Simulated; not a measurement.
# Simulated STM of Fe monolayer on Ru(0001), started antiferromagnetic, part 2 of 5

Wanted: filled- and empty-state images of Fe monolayer on Ru(0001), started antiferromagnetic.

Plane-wave DFT, PBE, built-in PAW (the session's first sound run).

So far, work function, upper face (eV): step 2 (relaxing the slab) 4.68.

### 3. Band densities for the images

This step: plane-wave DFT, PBE, built-in PAW; Tersoff-Hamann images.

In the Tersoff-Hamann model the current follows the density of the states between the Fermi level and the bias, at the tip's place. That density is a faint tail, so the mesh is dense, empty bands are added and converged tightly, and narrow windows give the spectrum.

input.yaml

```yaml
crystal:
  lattice:
    - [5.4, 0.0, 0.0]
    - [1.35, 2.3382685902, 0.0]
    - [0.0, 0.0, 25.4305687671]
  atoms:
    - { symbol: Ru, position: [0.0, 0.0, 0.3342434091] }
    - { symbol: Ru, position: [0.5, 0.0, 0.3342434091] }
    - { symbol: Ru, position: [0.33333333, 0.66666667, 0.4183311863] }
    - { symbol: Ru, position: [0.83333333, 0.66666667, 0.4183311863] }
    - { symbol: Ru, position: [1.16559e-05, -1.16559e-05, 0.5028913296] }
    - { symbol: Ru, position: [0.5000116505, -1.16505e-05, 0.5028913288] }
    - { symbol: Ru, position: [0.3324167445, 0.6675832555, 0.5882355172] }
    - { symbol: Ru, position: [0.8324167237, 0.6675832763, 0.5882355147] }
    - { symbol: Fe, position: [-0.0002903159, 0.0002903159, 0.6664748159], spin: 3.0 }
    - { symbol: Fe, position: [0.4997096876, 0.0002903124, 0.6664748197], spin: -3.0 }
magnetization:
  spin_polarized: true
kpoints:
  mp_grid: { grid: [12, 24, 1] }
hamiltonian:
  xc: pbe
scf:
  occupations: { method: fermi_dirac, width: 0.05 }
  convergence: { dr2_threshold: 1.0e-09 }
  n_extra_bands: 22
efield:
  axis: 3
  dipole_correction: true
  ramp_position: 0.97
  ramp_width: 0.06
output:
  band_densities:
    - { e_range: [-0.1, 0] }
    - { e_range: [-0.5, 0] }
    - { e_range: [-1.0, 0] }
    - { e_range: [0, 0.1] }
    - { e_range: [0, 0.5] }
    - { e_range: [0, 1.0] }
    - { e_range: [-2.0, -1.8] }
    - { e_range: [-1.8, -1.6] }
    - { e_range: [-1.6, -1.4] }
    - { e_range: [-1.4, -1.2] }
    - { e_range: [-1.2, -1.0] }
    - { e_range: [-1.0, -0.8] }
    - { e_range: [-0.8, -0.6] }
    - { e_range: [-0.6, -0.4] }
    - { e_range: [-0.4, -0.2] }
    - { e_range: [-0.2, 0.0] }
    - { e_range: [0.0, 0.2] }
    - { e_range: [0.2, 0.4] }
    - { e_range: [0.4, 0.6] }
    - { e_range: [0.6, 0.8] }
    - { e_range: [0.8, 1.0] }
    - { e_range: [1.0, 1.2] }
    - { e_range: [1.2, 1.4] }
    - { e_range: [1.4, 1.6] }
    - { e_range: [1.6, 1.8] }
    - { e_range: [1.8, 2.0] }
  band_residual_tolerance: 0.0001
  dos: { projected: true, e_range: [-5, 4] }
  write_potential: true
  write_density: true
  volumetric_format: npy
```

Command:

```bash
dft run input.yaml --threads 4 --pin off --max-ram 12288MiB --backend cpu --events-out ev --progress --plain --runs-dir out
```

Numbers of over 12 decimals in the logs are rounded to 6 here.

The log of the run:

```text
[...]
Crystal: 10 atoms, lattice volume = 321.103 Å³
Basis set: ecut = 420 eV, 6283 PW (Γ)
Bands: 102, of which v1, the nominal top of the filled ones, is band 80 counted from 1 (79 counted from 0)
Symmetry: 2 space group operations
k-points: 85 of 288 (time reversal used)
[...]
Starting moments: Σ|m| = 6 μB on 2 of 10 sites
[...]
SCF iter   1: F=—  HF=-55990.919153 eV  |F-HF|=—  |Δ(HF+E_count)|=         —  Δρ=4.00e-2 (↑4.00e-2 ↓4.00e-2)  dr2=5.84e1  dr2_m=3.58e-1  M=-0.000 μB ∫|m|=5.460 μB  β_m=0.30  ethr=3.10e-3  p=0.000 e·Å  D=9.64e-7 V/Å  ΔV_dip=-0.00 eV  dr2_dipole=2.02e1  V_vac-E_F(+/−)=6.12/6.12 eV  ⟨swp⟩=7.6  Hψ=73346  notcnv=0  defer=504
[...]
SCF iter  18: F=-55986.165825 eV  HF=-55986.165825 eV  |F-HF|=3.64e-10  |Δ(HF+E_count)|=  4.29e-10  Δρ=1.82e-7 (↑1.57e-7 ↓1.82e-7)  dr2=2.78e-10  dr2_m=4.97e-11  M=0.000 μB ∫|m|=6.103 μB  ethr=1.00e-12  p=0.026 e·Å  D=1.44e-2 V/Å  ΔV_dip=-0.37 eV  dr2_dipole=4.48e-13  V_vac-E_F(+/−)=4.68/5.05 eV  ⟨swp⟩=14.2  Hψ=77567  notcnv=0
SCF 1 converged in 18 iterations: F = -55986.165825 eV  dr2 = 2.78e-10
[...]
NSCF: frozen V_eff on 67 k-points
efield: sawtooth ramp at fractional position 0.9700 (kept from the solve that this one continues, or follows in the run), width 0.0600; the density the first Hamiltonian is built on has a dipole p = 0.026 e·Å; the dipole correction subtracts the counter field D = 1.44e-2 V/Å, which shifts the + side's vacuum level by -0.37 eV against the − side's; the planar-averaged density in the ramp window peaks in size at 1.4e-5 e/Å³
SCF converged after 18 iterations
Magnetization: 0.0000 μB (80.0000 up, 80.0000 down)
Absolute magnetization: 6.1160 μB (∫|ρ↑−ρ↓|, with the PAW one-centre terms)
[...]
Per-site moments (μB) at R_I (Å): [(0.070883, 1.091587), (-0.070883, 1.091587), (0.049280, 1.091587), (-0.049280, 1.091587), (0.066593, 1.095582), (-0.066593, 1.095582), (0.016064, 1.041892), (-0.016065, 1.041892), (2.546436, 1.041892), (-2.546434, 1.041892)]
Free energy (F): -55986.165825 eV
[...]
Internal energy: -55986.076368 eV  (E = F + TS)
E sigma→0 (E₀):  -55986.121096 eV
Entropy (-TS):   -0.089457 eV (-8.946 meV/atom)
Fermi energy:    6.511395 eV
Dipole field:    D = 0.014407 V/Å  (p = 0.025565 e·Å, saw-weighted, corrected)
Work function:   Φ+ = 4.6827 eV   Φ− = 5.0491 eV
[...]
--- Band table (eV; the first three rows and the last of 170) ---
  k-point 0 ↑: bands = [... 76 lower, 6.2070, 6.2329, 6.4391, 6.7120, 6.7344, 6.8414, 7.0911, 7.1809, ... 18 higher]
  k-point 1 ↑: bands = [... 76 lower, 6.1268, 6.2382, 6.4125, 6.5579, 6.6416, 6.8077, 6.9761, 7.0818, ... 18 higher]
  k-point 2 ↑: bands = [... 76 lower, 5.9552, 6.1104, 6.2754, 6.3289, 6.4801, 6.5497, 6.7846, 6.9080, ... 18 higher]
  k-point 84 ↓: bands = [... 76 lower, 5.7436, 6.4206, 6.5462, 6.5938, 6.6484, 6.9673, 7.2557, 7.5180, ... 18 higher]
--- Band densities, each state counted as filled ---
  window                                       electrons  max residual (eV)  cut levels
  e_range: [-0.1, 0]                 0.614583 + 0.614583             4.2e-6           0
  e_range: [-0.5, 0]                 2.902778 + 2.902778             4.2e-6           0
  e_range: [-1, 0]                   5.885417 + 5.885417             4.2e-6           0
  e_range: [0, 0.1]                  0.520833 + 0.520833             7.3e-6           0
  e_range: [0, 0.5]                  3.111111 + 3.111111             1.1e-5           0
  e_range: [0, 1]                    6.479167 + 6.479167             4.6e-5           0
  e_range: [-2, -1.8]                1.843750 + 1.843750             2.5e-6           0
  e_range: [-1.8, -1.6]              1.656250 + 1.656250             2.6e-6           0
  e_range: [-1.6, -1.4]              1.458333 + 1.458333             2.5e-6           0
  e_range: [-1.4, -1.2]              1.319444 + 1.319444             2.2e-6           0
  e_range: [-1.2, -1]                1.173611 + 1.173611             2.2e-6           0
  e_range: [-1, -0.8]                1.288194 + 1.288194             2.0e-6           0
  e_range: [-0.8, -0.6]              1.173611 + 1.173611             2.1e-6           0
  e_range: [-0.6, -0.4]              1.263889 + 1.263889             2.8e-6           0
  e_range: [-0.4, -0.2]              1.000000 + 1.000000             2.1e-6           0
  e_range: [-0.2, 0]                 1.159722 + 1.159722             4.2e-6           0
  e_range: [0, 0.2]                  1.225694 + 1.225694             1.1e-5           0
  e_range: [0.2, 0.4]                1.184028 + 1.184028             1.0e-5           0
  e_range: [0.4, 0.6]                1.312500 + 1.312500             4.6e-5           0
  e_range: [0.6, 0.8]                1.250000 + 1.250000             3.3e-5           0
  e_range: [0.8, 1]                  1.506944 + 1.506944             3.4e-5           0
  e_range: [1, 1.2]                  1.885417 + 1.885417             4.0e-5           0
  e_range: [1.2, 1.4]                1.843750 + 1.843750             4.9e-5           0
  e_range: [1.4, 1.6]                1.777778 + 1.777778             4.5e-5           0
  e_range: [1.6, 1.8]                1.027778 + 1.027778             3.3e-5           0
  e_range: [1.8, 2]                  0.434028 + 0.434028             4.4e-5           0
```

Wall time 8 min (4 threads of Arm Neoverse V2, shared host); peak memory 5.2 GiB; 32 min of CPU time.

In the SCF lines HF is the Harris–Foulkes energy and dr2 the Hartree energy of the density residual, in eV; the loop may stop once dr2 is under the threshold and the program's other checks hold. Hψ counts applications of the Hamiltonian.

This step gave:

```yaml
energy_at_zero_smearing: -55986.1211 eV
work_function_upper_face: 4.683 eV
work_function_lower_face: 5.049 eV
dipole_along_the_normal: 0.02556 e·Å
decay_constant_at_minus_0p1_v: 1.123 Å⁻¹
decay_constant_at_minus_0p5_v: 1.141 Å⁻¹
decay_constant_at_minus_1_v: 1.189 Å⁻¹
decay_constant_at_plus_0p1_v: 1.058 Å⁻¹
decay_constant_at_plus_0p5_v: 1.070 Å⁻¹
decay_constant_at_plus_1_v: 1.045 Å⁻¹
step_between_the_vacuum_levels: -0.3664 eV
```

Tip height over the top atom over a1 and a2. Constant current at the density 9.220e-05 e/Å^3, sample bias +0.1 V, tip polarisation 0.4 along the up spin.

Ten even steps from '0' (2.975 Å) to '9' (3.015 Å):
```
99998643111245678889
99998754211245677889
99999865422245677888
89999876543345677788
88999987654445677777
77888887655455677777
77778887765556677777
66667777776666677776
65556667776666777776
65545556677666777776
65443445666666778877
65433334556667778887
75432223455667778887
76532111245667778888
87542101124566778888
87643100013466778899
98753200012456778899
99865310001356778899
99976421001246778899
99987531001245678899
```
Columns: a1 from 0 to 0.95; rows upwards: a2 from 0 to 0.95.

Tip height over the top atom over a1 and a2. Constant current at the density 2.660e-04 e/Å^3, sample bias +0.5 V.

Ten even steps from '0' (2.988 Å) to '9' (3.011 Å):
```
01356654200135665420
12357765321235776532
22357886532235788653
33357898653335789865
43457999864345799986
64457899976445789997
65456899986545689998
76556799997655679999
86545689998654568999
86544568998654456899
87543456888754345688
76543345677654334567
66543234566654323456
66543222356654322235
45543211234554321123
34543210123454321012
23443210002344321000
13454320001345432000
02455431000245543100
02356542100235654210
```
Columns: a1 from 0 to 0.95; rows upwards: a2 from 0 to 0.95.

Tip height over the top atom over a1 and a2. Constant current at the density 3.037e-05 e/Å^3, sample bias +1 V, tip polarisation 0.4 along the up spin.

Values in Å, 12 rows by 16 columns, each cell a mean:
```
4.481 4.483 4.488 4.494 4.503 4.510 4.516 4.520 4.522 4.518 4.513 4.505 4.496 4.489 4.483 4.481
4.480 4.483 4.488 4.495 4.503 4.511 4.517 4.520 4.522 4.518 4.512 4.505 4.496 4.488 4.483 4.480
4.479 4.482 4.488 4.495 4.504 4.511 4.517 4.521 4.522 4.518 4.513 4.505 4.496 4.488 4.482 4.479
4.478 4.481 4.487 4.494 4.504 4.511 4.518 4.521 4.522 4.519 4.513 4.505 4.496 4.488 4.482 4.478
4.476 4.480 4.485 4.493 4.503 4.511 4.518 4.522 4.522 4.519 4.513 4.505 4.496 4.488 4.481 4.477
4.475 4.479 4.484 4.492 4.502 4.511 4.518 4.521 4.522 4.519 4.514 4.506 4.496 4.488 4.482 4.477
4.476 4.478 4.484 4.491 4.501 4.510 4.517 4.521 4.522 4.519 4.514 4.506 4.497 4.489 4.482 4.478
4.477 4.478 4.484 4.491 4.500 4.509 4.516 4.521 4.522 4.519 4.514 4.506 4.497 4.489 4.483 4.479
4.478 4.480 4.484 4.491 4.500 4.509 4.516 4.520 4.522 4.519 4.514 4.506 4.498 4.490 4.484 4.480
4.480 4.481 4.485 4.491 4.500 4.508 4.516 4.520 4.522 4.519 4.514 4.506 4.497 4.490 4.485 4.481
4.480 4.482 4.486 4.492 4.501 4.508 4.515 4.520 4.522 4.519 4.513 4.506 4.497 4.490 4.485 4.481
4.481 4.483 4.487 4.493 4.501 4.509 4.516 4.520 4.522 4.518 4.513 4.505 4.496 4.489 4.484 4.481
```
Columns: a1 from 0 to 0.95; rows upwards: a2 from 0 to 0.95.

Tip height over the top atom over a1 and a2. Constant current at the density 1.153e-05 e/Å^3, sample bias -0.5 V, tip polarisation 0.4 along the up spin.

Ten even steps from '_' (4.466 Å) to '@' (4.530 Å):
```
@@@@@@%%##++--::..________::--++**##@@@@
@@@@@@%%##++==::..________::--++**##%%@@
@@@@@@%%##++==::..________::--++**##%%@@
@@@@@@%%##++==::..________::--++**##%%@@
@@@@@@%%##++==::..______..::--++**##%%@@
@@@@@@%%##++==--..______..::--++**##%%@@
@@@@%%%%##++==--....____..::--++**##%%@@
@@@@%%##**++==--....____..::--++**##%%@@
@@@@%%##**++==::....____..::--++**##%%@@
@@@@%%##**++==::....____..::--++**##%%@@
@@@@%%##**++--::....__....::==++**##%%@@
@@@@%%##**++--::..______..::==++**##%%@@
@@@@%%##**++--::..______..::==++**##%%@@
@@@@%%##**++--::..______..::==++**%%%%@@
@@@@%%##**++--::..______..::==++##%%@@@@
@@@@%%##**++--::..______..::==++##%%@@@@
@@@@%%##**++--::..______..::==++##%%@@@@
@@@@@@##**++--::..______..::--++**%%@@@@
@@@@@@%%**++--::..______..::--++**%%@@@@
@@@@@@%%**++--::..________::--++**%%@@@@
```
Columns: a1 from 0 to 0.95; rows upwards: a2 from 0 to 0.95.

Density over a1 and a2. Constant height 4.5 Å over the top atom, sample bias +1 V.

Ten even steps from '_' (3.03 × 1e-5 e/Å³) to '@' (3.05 × 1e-5 e/Å³):
```
@@@@##==::__..::++%%@@@@##==::__..::++%%
@@@@%%++--....::++%%@@@@%%++--....::++%%
%%%%##++--::::--++**%%%%##++--::::--++**
%%%%**++--------==**%%%%**++--------==**
**##**==------====++**##**==------====++
++**++==------====++++**++==------====++
==++==--::::--========++==--::::--======
--==--::....--====----==--::....--====--
----::..____::====------::..____::====--
--::::..____..--==----::::..____..--==--
--::..______..--====--::..______..--====
--::..________::==++--::..________::==++
==--..________::++++==--..________::++++
++==::______..::++**++==::______..::++**
**++::______..--++****++::______..--++**
%%**--..____..--++%%%%**--..____..--++%%
%%##==..____..--**%%%%##==..____..--**%%
@@%%++::____..--**%%@@%%++::____..--**%%
@@%%**--______--**%%@@%%**--______--**%%
@@@@**==..____::++%%@@@@**==..____::++%%
```
Columns: a1 from 0 to 0.95; rows upwards: a2 from 0 to 0.95.

Table of local density of states 4 A over the top atom by energy, zero at the Fermi level; values in e/(Å³ eV):

| energy (eV) | mean over the cell | over the first top atom | over the second top atom | over Fe (atom 9) | over Ru (atom 7) |
| --- | --- | --- | --- | --- | --- |
| -1.90 | 7.1e-6 | 6.9e-6 | 6.9e-6 | 6.9e-6 | 7.2e-6 |
| -1.70 | 8.5e-6 | 8.3e-6 | 8.3e-6 | 8.3e-6 | 8.6e-6 |
| -1.50 | 1.7e-5 | 1.7e-5 | 1.7e-5 | 1.7e-5 | 1.7e-5 |
| -1.30 | 1.4e-5 | 1.3e-5 | 1.3e-5 | 1.3e-5 | 1.4e-5 |
| -1.10 | 1.4e-5 | 1.4e-5 | 1.4e-5 | 1.4e-5 | 1.4e-5 |
| -0.90 | 3.7e-5 | 3.7e-5 | 3.7e-5 | 3.7e-5 | 3.7e-5 |
| -0.70 | 5.1e-5 | 5.1e-5 | 5.1e-5 | 5.1e-5 | 5.1e-5 |
| -0.50 | 8.2e-5 | 8.3e-5 | 8.3e-5 | 8.3e-5 | 8.2e-5 |
| -0.30 | 6.5e-5 | 6.5e-5 | 6.5e-5 | 6.5e-5 | 6.6e-5 |
| -0.10 | 7.0e-5 | 7.0e-5 | 7.0e-5 | 7.0e-5 | 7.1e-5 |
| -0.05 | 7.9e-5 | 7.9e-5 | 7.9e-5 | 7.9e-5 | 8.0e-5 |
| 0.05 | 1.2e-4 | 1.2e-4 | 1.2e-4 | 1.2e-4 | 1.2e-4 |
| 0.10 | 9.8e-5 | 9.8e-5 | 9.8e-5 | 9.8e-5 | 9.9e-5 |
| 0.30 | 3.0e-5 | 3.0e-5 | 3.0e-5 | 3.0e-5 | 3.1e-5 |
| 0.50 | 5.6e-5 | 5.6e-5 | 5.6e-5 | 5.6e-5 | 5.7e-5 |
| 0.70 | 1.1e-4 | 1.1e-4 | 1.1e-4 | 1.1e-4 | 1.0e-4 |
| 0.90 | 1.5e-4 | 1.5e-4 | 1.5e-4 | 1.5e-4 | 1.5e-4 |
| 1.10 | 1.6e-4 | 1.6e-4 | 1.6e-4 | 1.6e-4 | 1.6e-4 |
| 1.30 | 1.2e-4 | 1.2e-4 | 1.2e-4 | 1.2e-4 | 1.2e-4 |
| 1.50 | 9.0e-5 | 9.3e-5 | 9.3e-5 | 9.3e-5 | 8.9e-5 |
| 1.70 | 1.7e-4 | 1.7e-4 | 1.7e-4 | 1.7e-4 | 1.7e-4 |
| 1.90 | 1.5e-4 | 1.5e-4 | 1.5e-4 | 1.5e-4 | 1.5e-4 |

The spin polarisation of the vacuum states at 4 A by energy, zero at the Fermi level:

| energy (eV) | mean over the cell | over the first top atom | over the second top atom | over Fe (atom 9) | over Ru (atom 7) |
| --- | --- | --- | --- | --- | --- |
| -1.90 | -2.3e-7 | 0.139 | -0.139 | 0.139 | -0.0652 |
| -1.70 | 9.2e-7 | 0.180 | -0.180 | 0.180 | -0.0647 |
| -1.50 | 1.0e-7 | 0.122 | -0.122 | 0.122 | -0.0376 |
| -1.30 | 2.3e-7 | 0.288 | -0.288 | 0.288 | -0.120 |
| -1.10 | 2.0e-7 | 0.298 | -0.298 | 0.298 | -0.0361 |
| -0.90 | -3.9e-8 | 0.462 | -0.462 | 0.462 | -0.291 |
| -0.70 | 1.3e-7 | 0.455 | -0.455 | 0.455 | -0.144 |
| -0.50 | -5.0e-7 | 0.358 | -0.358 | 0.358 | -0.163 |
| -0.30 | -7.0e-7 | 0.203 | -0.203 | 0.203 | -0.0458 |
| -0.10 | -9.1e-7 | 0.171 | -0.171 | 0.171 | -0.00919 |
| -0.05 | -7.6e-7 | 0.146 | -0.146 | 0.146 | -0.0168 |
| 0.05 | 9.9e-7 | 0.0482 | -0.0482 | 0.0482 | -0.00898 |
| 0.10 | 8.9e-7 | 0.0687 | -0.0687 | 0.0687 | 0.00653 |
| 0.30 | -1.1e-6 | 0.111 | -0.111 | 0.111 | -0.00694 |
| 0.50 | -6.9e-7 | 0.110 | -0.110 | 0.110 | -0.00663 |
| 0.70 | 1.6e-6 | -0.268 | 0.268 | -0.268 | 0.217 |
| 0.90 | -1.5e-6 | -0.299 | 0.299 | -0.299 | 0.0941 |
| 1.10 | -7.6e-7 | -0.304 | 0.304 | -0.304 | 0.125 |
| 1.30 | -1.8e-7 | -0.250 | 0.250 | -0.250 | 0.164 |
| 1.50 | -6.2e-7 | -0.116 | 0.116 | -0.116 | 0.0947 |
| 1.70 | 4.6e-7 | -0.0479 | 0.0479 | -0.0479 | -0.00767 |
| 1.90 | 1.1e-7 | -0.00131 | 0.00131 | -0.00131 | 0.00472 |

States from -1 to 0 eV. Planar mean of the window's density against height over the top atom:

| height over the top atom (Å) | planar mean of the window's density (e/Å³) |
| --- | --- |
| 1.50 | 0.0164 |
| 1.75 | 0.0100 |
| 2.00 | 0.00595 |
| 2.25 | 0.00346 |
| 2.50 | 0.00199 |
| 2.75 | 0.00113 |
| 3.00 | 6.4e-4 |
| 3.25 | 3.6e-4 |
| 3.50 | 2.0e-4 |
| 3.75 | 1.1e-4 |
| 4.00 | 6.1e-5 |
| 4.25 | 3.4e-5 |
| 4.50 | 1.8e-5 |
| 4.75 | 1.0e-5 |
| 5.00 | 5.5e-6 |
| 5.25 | 3.0e-6 |
| 5.50 | 1.6e-6 |
| 5.75 | 8.9e-7 |
| 6.00 | 4.8e-7 |
| 6.25 | 2.6e-7 |
| 6.50 | 1.4e-7 |
| 6.75 | 7.9e-8 |

Projected DOS per atom over height of the atomic layer and energy from the Fermi level. Layers: Ru2 Ru2 Ru2 Ru2 Fe2 from below.

Ten even steps from '0' (0.15 states/eV) to '9' (2.76 states/eV), each cell a mean:
```
00000
00000
00000
00000
00000
23332
46766
54458
53325
43225
42235
52335
53334
63455
95557
64549
55657
22335
54544
33341
34351
45362
```
Columns: height of the atomic layer (Å) from 8.5 to 16.9; rows upwards: energy from the Fermi level (eV) from -4.97 to 3.92.

Site moment by atom:

| atom | site moment (μB) |
| --- | --- |
| Ru1 | 0.07 |
| Ru2 | -0.07 |
| Ru3 | 0.05 |
| Ru4 | -0.05 |
| Ru5 | 0.07 |
| Ru6 | -0.07 |
| Ru7 | 0.02 |
| Ru8 | -0.02 |
| Fe9 | 2.55 |
| Fe10 | -2.55 |

Spin density in the ca plane at fractional y = 0.000, with atoms of Ru and Fe within 0.2 Å of it.

Ten even steps from '0' (-4.5 e/Å³) to '9' (4.7 e/Å³), each cell a mean:
```
44444444444444444444444578654444444444444444
44444444444444444444444555544444444444444444
44444444444444444444444444444444444444444444
44444444444444444444444444444444444444444444
44444444444444444444444444444444444444444444
44444444444444444444444433444444444444444444
44444444444444444444444300344444444444444444
44444444444444444444444421344444444444444444
44444444444444444444444444444444444444444444
44444444444444444444444444444444444444444444
44444444444444444444444444444444444444444444
44444444444444444444444455544444444444444444
44444444444444444444444566554444444444444444
44444444444444444444444589654444444444444444
```
Columns run along c (16.0 Å, from fractional 0.31 to 0.94 of the cell), rows up along a (5.4 Å). Atoms in or near the plane, at fractional coordinates: Ru at (0.33, 0.00), Ru at (0.33, 0.50), Ru at (0.50, 0.00), Ru at (0.50, 0.50), Fe at (0.67, 0.00), Fe at (0.67, 0.50).

(Part 2 of 5 ends here.)

[Logs are printed without paths, hosts, clocks, repeated set-up lines and the standing remarks that a program may print on its own settings, such as how far it seeks lower states.]

[Hosts, paths, dates, database ids (printed as entryN), source tags and the programs' standing remarks are cut or masked in the printed files.]
